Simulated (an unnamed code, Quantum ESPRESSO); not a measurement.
# Screening and band shifts of 1T-MgCl2, 1 layer, part 2 of 6

Wanted: polarisability and gap of 1T-MgCl2, 1 layer against a perpendicular field.

Quantum ESPRESSO 7.5; plane-wave DFT, vdW-DF-cx, GBRV ultrasoft pseudopotentials made under PBE; geometry and cross-check by the unnamed code with PAW datasets.

So far: The structure; Geometry from the unnamed code.

## (3) SCF with pw.x: no field

The zero-field run is the reference. tefield and dipfield are on already, so that all runs share k-points and boundary.

Level of this step: plane-wave DFT, vdW-DF-cx, GBRV ultrasoft pseudopotentials made under PBE (Quantum ESPRESSO 7.5). input_dft overrides the functional of the files.

Contents of f0.in:

```
&control
  prefix = 'f0'
  outdir = './out'
  pseudo_dir = './pseudo'
  calculation = 'scf'
  tprnfor = .true.
  tefield = .true.
  dipfield = .true.
/
&system
  ibrav = 0
  nat = 3
  ntyp = 2
  ecutwfc = 40
  ecutrho = 200
  input_dft = 'vdw-df-cx'
  occupations = 'smearing'
  smearing = 'fd'
  degauss = 0.004
  edir = 3
  emaxpos = 0.97
  eopreg = 0.04
  eamp = 0.0
/
&electrons
  conv_thr = 1e-09
  mixing_beta = 0.4
  electron_maxstep = 120
  mixing_mode = 'plain'
/
ATOMIC_SPECIES
  Cl  35.4500  cl_pbe_v1.4.uspp.F.UPF
  Mg  24.3050  mg_pbe_v1.4.uspp.F.UPF
CELL_PARAMETERS angstrom
  3.67007034047250 0.00000000000000 0.00000000000000
  -1.83503517023625 3.17837414852499 -0.00000000000000
  0.00000000000000 0.00000000000000 19.18798560320000
ATOMIC_POSITIONS crystal
  Cl  0.666666666667 0.333333333333 0.428316550165
  Mg  -0.000000000000 0.000000000000 0.499999936859
  Cl  0.333333333333 0.666666666667 0.571683512976
K_POINTS automatic
  12 12 1 0 0 0
```

Started as:

```bash
$ OMP_NUM_THREADS=1 mpirun -n 4 pw.x -nk 4 -in f0.in > f0.out
```

The program printed:

```text
Program PWSCF v.7.5 starts
[citation notice left out]

     Parallel version (MPI & OpenMP), running on       4 processor cores
     Number of MPI processes:                 4
     Threads/MPI process:                     1

     MPI processes distributed on     1 nodes
[...]
Current dimensions of program PWSCF are:
     Max number of different atomic species (ntypx) = 10
     Max number of k-points (npk) =  40000
     Max angular momentum in pseudopotentials (lmaxx) =  4
     Presently no symmetry can be used with electric field

     IMPORTANT: XC functional enforced from input :
     Exchange-correlation= VDW-DF-CX
                           (   1   4  27   0   1   0   0)
     Any further DFT definition will be discarded
     Please, verify this is what you really want

     K-points division:     npool     =       4
     Subspace diagonalization in iterative solution of the eigenvalue problem:
     a serial algorithm will be used

     G-vector sticks info
     --------------------
     sticks:   dense  smooth     PW     G-vecs:    dense   smooth      PW
     Sum         661     517    163                72127    51373    9509

     Using Slab Decomposition

     bravais-lattice index     =            0
     lattice parameter (alat)  =       6.9354  a.u.
     unit-cell volume          =    1510.4467 (a.u.)^3
     number of atoms/cell      =            3
     number of atomic types    =            2
     number of electrons       =        24.00
     number of Kohn-Sham states=           16
     kinetic-energy cutoff     =      40.0000  Ry
     charge density cutoff     =     200.0000  Ry
     scf convergence threshold =      1.0E-09
     mixing beta               =       0.4000
     number of iterations used =            8  plain     mixing
     Exchange-correlation= VDW-DF-CX
                           (   1   4  27   0   1   0   0)

     celldm(1)=   6.935428  celldm(2)=   0.000000  celldm(3)=   0.000000
     celldm(4)=   0.000000  celldm(5)=   0.000000  celldm(6)=   0.000000

     crystal axes: (cart. coord. in units of alat)
               a(1) = (   1.000000   0.000000   0.000000 )
               a(2) = (  -0.500000   0.866025  -0.000000 )
               a(3) = (   0.000000   0.000000   5.228234 )

     reciprocal axes: (cart. coord. in units 2 pi/alat)
               b(1) = (  1.000000  0.577350 -0.000000 )
               b(2) = (  0.000000  1.154701  0.000000 )
               b(3) = ( -0.000000  0.000000  0.191269 )

     PseudoPot. # 1 for Cl read from file:
     ./pseudo/cl_pbe_v1.4.uspp.F.UPF
     Pseudo is Ultrasoft + core correction, Zval =  7.0
     Generated by new atomic code, or converted to UPF format
     Using radial grid of  909 points,  6 beta functions with:
                l(1) =   0
                l(2) =   0
                l(3) =   1
                l(4) =   1
                l(5) =   2
                l(6) =   2
     Q(r) pseudized with  8 coefficients,  rinner =    1.300   1.300   1.300
                                                       1.300   1.300

     PseudoPot. # 2 for Mg read from file:
     ./pseudo/mg_pbe_v1.4.uspp.F.UPF
     Pseudo is Ultrasoft, Zval = 10.0
     Generated by new atomic code, or converted to UPF format
     Using radial grid of  821 points,  7 beta functions with:
                l(1) =   0
                l(2) =   0
                l(3) =   0
                l(4) =   1
                l(5) =   1
                l(6) =   2
                l(7) =   2
     Q(r) pseudized with  8 coefficients,  rinner =    1.200   1.200   1.200
                                                       1.200   1.200

     atomic species   valence    mass     pseudopotential
     Cl                7.00    35.45000     Cl( 1.00)
     Mg               10.00    24.30500     Mg( 1.00)

     No symmetry found

   Cartesian axes

     site n.     atom                  positions (alat units)
         1        Cl     tau(   1) = (   0.5000000   0.2886751   2.2393390  )
         2        Mg     tau(   2) = (   0.0000000   0.0000000   2.6141165  )
         3        Cl     tau(   3) = (  -0.0000000   0.5773503   2.9888950  )

     number of k points=    74  Fermi-Dirac smearing, width (Ry)=  0.0040
                       cart. coord. in units 2pi/alat
        k(    1) = (   0.0000000   0.0000000   0.0000000), wk =   0.0138889
        k(    2) = (   0.0000000   0.0962250   0.0000000), wk =   0.0277778
        k(    3) = (   0.0000000   0.1924501   0.0000000), wk =   0.0277778
        k(    4) = (   0.0000000   0.2886751   0.0000000), wk =   0.0277778
        k(    5) = (   0.0000000   0.3849002   0.0000000), wk =   0.0277778
        k(    6) = (   0.0000000   0.4811252   0.0000000), wk =   0.0277778
        k(    7) = (   0.0000000  -0.5773503   0.0000000), wk =   0.0138889
        k(    8) = (   0.0833333   0.0481125   0.0000000), wk =   0.0277778
        k(    9) = (   0.0833333   0.1443376   0.0000000), wk =   0.0277778
        k(   10) = (   0.0833333   0.2405626   0.0000000), wk =   0.0277778
[...]
k(   74) = (  -0.5000000  -0.8660254   0.0000000), wk =   0.0138889

     Dense  grid:    72127 G-vectors     FFT dimensions: (  32,  32, 180)

     Smooth grid:    51373 G-vectors     FFT dimensions: (  27,  27, 150)

     Initial potential from superposition of free atoms

     starting charge      23.6998, renormalised to      24.0000

     negative rho (up, down):  3.078E-02 0.000E+00

     %%%%%%%%%%%%%%%%%%%%%%%%%%%%%%%%%%%%%%%%%%%%%%%%%%%%%%%%%%%%%%%%%%%%%%%%
     %                                                                      %
     % You are using vdW-DF, which was implemented by the Thonhauser group. %
     % Please cite the following two papers that made this development      %
     % possible and the two reviews that describe the various versions:     %
     %                                                                      %
     %   T. Thonhauser et al., PRL 115, 136402 (2015).                      %
     %   T. Thonhauser et al., PRB 76, 125112 (2007).                       %
     %   K. Berland et al., Rep. Prog. Phys. 78, 066501 (2015).             %
     %   D.C. Langreth et al., J. Phys.: Condens. Matter 21, 084203 (2009). %
     %                                                                      %
     % If you are calculating stress with vdW-DF, please also cite:         %
[...]
Adding external electric field

     Computed dipole along edir(3) :
        Dipole               -0.0000 Ry au,         -0.0000 Debye
        Dipole field         -0.0000 Ry au,

        Potential amp.        0.0000 Ry
        Total length         34.8096 bohr

     Starting wfcs are   13 randomized atomic wfcs +    3 random wfcs

     Self-consistent Calculation

     iteration #  1     ecut=    40.00 Ry     beta= 0.40
     Davidson diagonalization with overlap
     ethr =  1.00E-02,  avg # of iterations =  7.0

     Threshold (ethr) on eigenvalues was too large:
     Diagonalizing with lowered threshold

     Davidson diagonalization with overlap
     ethr =  4.28E-04,  avg # of iterations =  3.4

     negative rho (up, down):  3.060E-02 0.000E+00

     Adding external electric field

     Computed dipole along edir(3) :
        Dipole                0.0001 Ry au,          0.0002 Debye
        Dipole field          0.0000 Ry au,

        Potential amp.       -0.0000 Ry
        Total length         34.8096 bohr

     total energy              =    -192.11660719 Ry
     estimated scf accuracy    <       0.10326523 Ry

     iteration #  2     ecut=    40.00 Ry     beta= 0.40
[...]
negative rho (up, down):  3.005E-02 0.000E+00

[...]
Dipole               -0.0000 Ry au,         -0.0001 Debye
[...]
total energy              =    -192.12179470 Ry
     estimated scf accuracy    <       0.01447604 Ry

     iteration #  3     ecut=    40.00 Ry     beta= 0.40
[...]
negative rho (up, down):  2.959E-02 0.000E+00

[...]
Dipole                0.0000 Ry au,          0.0001 Debye
[...]
total energy              =    -192.12377045 Ry
     estimated scf accuracy    <       0.00169351 Ry

     iteration #  4     ecut=    40.00 Ry     beta= 0.40
[...]
negative rho (up, down):  2.935E-02 0.000E+00

[...]
Dipole               -0.0000 Ry au,         -0.0000 Debye
[...]
total energy              =    -192.12394519 Ry
     estimated scf accuracy    <       0.00025051 Ry

     iteration #  5     ecut=    40.00 Ry     beta= 0.40
[...]
negative rho (up, down):  2.931E-02 0.000E+00

[...]
Dipole                0.0000 Ry au,          0.0000 Debye
[...]
total energy              =    -192.12397419 Ry
     estimated scf accuracy    <       0.00001096 Ry

     iteration #  6     ecut=    40.00 Ry     beta= 0.40
[...]
negative rho (up, down):  2.926E-02 0.000E+00

[...]
Dipole               -0.0000 Ry au,         -0.0000 Debye
[...]
total energy              =    -192.12397825 Ry
     estimated scf accuracy    <       0.00000088 Ry

     iteration #  7     ecut=    40.00 Ry     beta= 0.40
[...]
negative rho (up, down):  2.924E-02 0.000E+00

[...]
Dipole                0.0000 Ry au,          0.0000 Debye
[...]
total energy              =    -192.12397839 Ry
     estimated scf accuracy    <       0.00000009 Ry

     iteration #  8     ecut=    40.00 Ry     beta= 0.40
[...]
negative rho (up, down):  2.923E-02 0.000E+00

[...]
Dipole               -0.0000 Ry au,         -0.0000 Debye
[...]
total energy              =    -192.12397840 Ry
     estimated scf accuracy    <       0.00000002 Ry

     iteration #  9     ecut=    40.00 Ry     beta= 0.40
[...]
negative rho (up, down):  2.923E-02 0.000E+00

[...]
Dipole               -0.0000 Ry au,         -0.0000 Debye
[...]
total energy              =    -192.12397847 Ry
     estimated scf accuracy    <          2.6E-09 Ry

     iteration # 10     ecut=    40.00 Ry     beta= 0.40
[...]
negative rho (up, down):  2.922E-02 0.000E+00

[...]
Dipole               -0.0000 Ry au,         -0.0000 Debye
[...]
End of self-consistent calculation

          k = 0.0000 0.0000 0.0000 (  6343 PWs)   bands (ev):

   -78.4995 -45.2497 -45.2428 -45.2428 -18.6769 -18.0229  -7.7174  -5.6796
    -5.6796  -5.5470  -5.3100  -5.3100   0.6585   1.8522   2.4651   2.5728

          k = 0.0000 0.0962 0.0000 (  6368 PWs)   bands (ev):

   -78.4995 -45.2496 -45.2431 -45.2428 -18.6422 -18.0070  -7.6902  -5.9557
    -5.7338  -5.4994  -5.4406  -5.3282   0.8907   2.0309   2.6099   2.6681

          k = 0.0000 0.1925 0.0000 (  6408 PWs)   bands (ev):

   -78.4995 -45.2495 -45.2441 -45.2431 -18.5437 -17.9644  -7.6326  -6.4682
    -5.8836  -5.8693  -5.4108  -5.3853   1.4459   2.3696   2.8492   3.0917

          k = 0.0000 0.2887 0.0000 (  6430 PWs)   bands (ev):

   -78.4994 -45.2492 -45.2455 -45.2434 -18.3988 -17.9100  -7.6417  -7.0287
    -6.2395  -6.0344  -5.4717  -5.4306   2.0191   2.5412   2.9992   3.6053

          k = 0.0000 0.3849 0.0000 (  6466 PWs)   bands (ev):

   -78.4994 -45.2490 -45.2469 -45.2437 -18.2356 -17.8652  -7.8728  -7.4347
    -6.3539  -6.1839  -5.5618  -5.5022   2.0533   2.6297   3.4257   3.8261

          k = 0.0000 0.4811 0.0000 (  6462 PWs)   bands (ev):

   -78.4993 -45.2489 -45.2478 -45.2440 -18.0928 -17.8498  -8.1701  -7.6662
    -6.2858  -6.2635  -5.6284  -5.6119   1.8091   2.7444   3.4541   4.3024

[...]
the Fermi energy is    -2.3116 ev

!    total energy              =    -192.12397834 Ry
     estimated scf accuracy    <          4.4E-10 Ry
     smearing contrib. (-TS)   =       0.00000000 Ry
     internal energy E=F+TS    =    -192.12397834 Ry

     The total energy is F=E-TS. E is the sum of the following terms:
     one-electron contribution =    -767.48133239 Ry
     hartree contribution      =     381.21624768 Ry
     xc contribution           =     -35.67367134 Ry
     ewald contribution        =     229.81477771 Ry
     electric field correction =       0.00000000 Ry

     convergence has been achieved in  10 iterations

     negative rho (up, down):  2.922E-02 0.000E+00

     Forces acting on atoms (cartesian axes, Ry/au):

     atom    1 type  1   force =    -0.00000002   -0.00000006    0.00207990
     atom    2 type  2   force =     0.00000004    0.00000002    0.00000047
     atom    3 type  1   force =    -0.00000001    0.00000003   -0.00208037

     Total force =     0.002942     Total SCF correction =     0.000048

[...]
=------------------------------------------------------------------------------=
   JOB DONE.
=------------------------------------------------------------------------------=
[...]
```

Read from the output:

```
free energy                          : -2613.9799 eV
Fermi energy                         : -2.312 eV
dipole along the normal              : 0 e·Å
valence top, on the run's zero       : -5.310 eV
conduction bottom, on the run's zero : 0.6585 eV
gap by band count                    : 5.968 eV
```

Routines nest. By routine:

```
   routine  calls
     PWSCF      1
 electrons      1
   c_bands     11
   cegterg    209
     h_psi    967
      fftw  21578
  vloc_psi    967
  v_of_rho     11
  init_run      1
   potinit      1
vdW_kernel      1
  sum_band     11
    calbec   1252
       fft    753
```

The run needed 10 iterations to bring the estimated error under 1e-09 Ry; the largest force on any atom, held or free, is 0.05 eV/Å.

## (4) Electrostatic potential

The vacuum level is read from the electrostatic potential (plot_num = 11), averaged over planes.

Contents of f0.pot.in:

```
&inputpp
  prefix = 'f0'
  outdir = './out'
  filplot = 'f0.pot.dat'
  plot_num = 11
/
```

Started as:

```bash
$ OMP_NUM_THREADS=1 mpirun -n 4 pp.x -in f0.pot.in > f0.pot.out
```

This step gave:

* slope of the potential above: 1.82e-5 eV/Å
* upper vacuum line continued to the top atoms, over the valence top: 8.346 eV
* slope of the potential below: -4.66e-6 eV/Å
* lower vacuum line continued to the bottom atoms, over the valence top: 8.346 eV
* vacuum level at the upper face over the valence top of the mesh: 8.346 eV
* vacuum level at the lower face over the valence top of the mesh: 8.346 eV

The vacuum is flat to 0.1 meV/Å, so its level is well defined. Inside the slab the curve depends on the local part of the pseudopotentials; only the vacuum level has a meaning of its own.

(Continued in part 3 of 6.)

[Logs are printed without paths, hosts, clocks, repeated set-up lines and the standing remarks that a program may print on its own settings, such as how far it seeks lower states.]

[Hosts, paths, dates, database ids (printed as entryN), source tags and the programs' standing remarks are cut or masked in the printed files.]

[Maps of the electrostatic potential energy from the unnamed code leave out the sawtooth potential of an applied field or a dipole correction, so their vacuum need not be flat; planar profiles and work functions include it.]
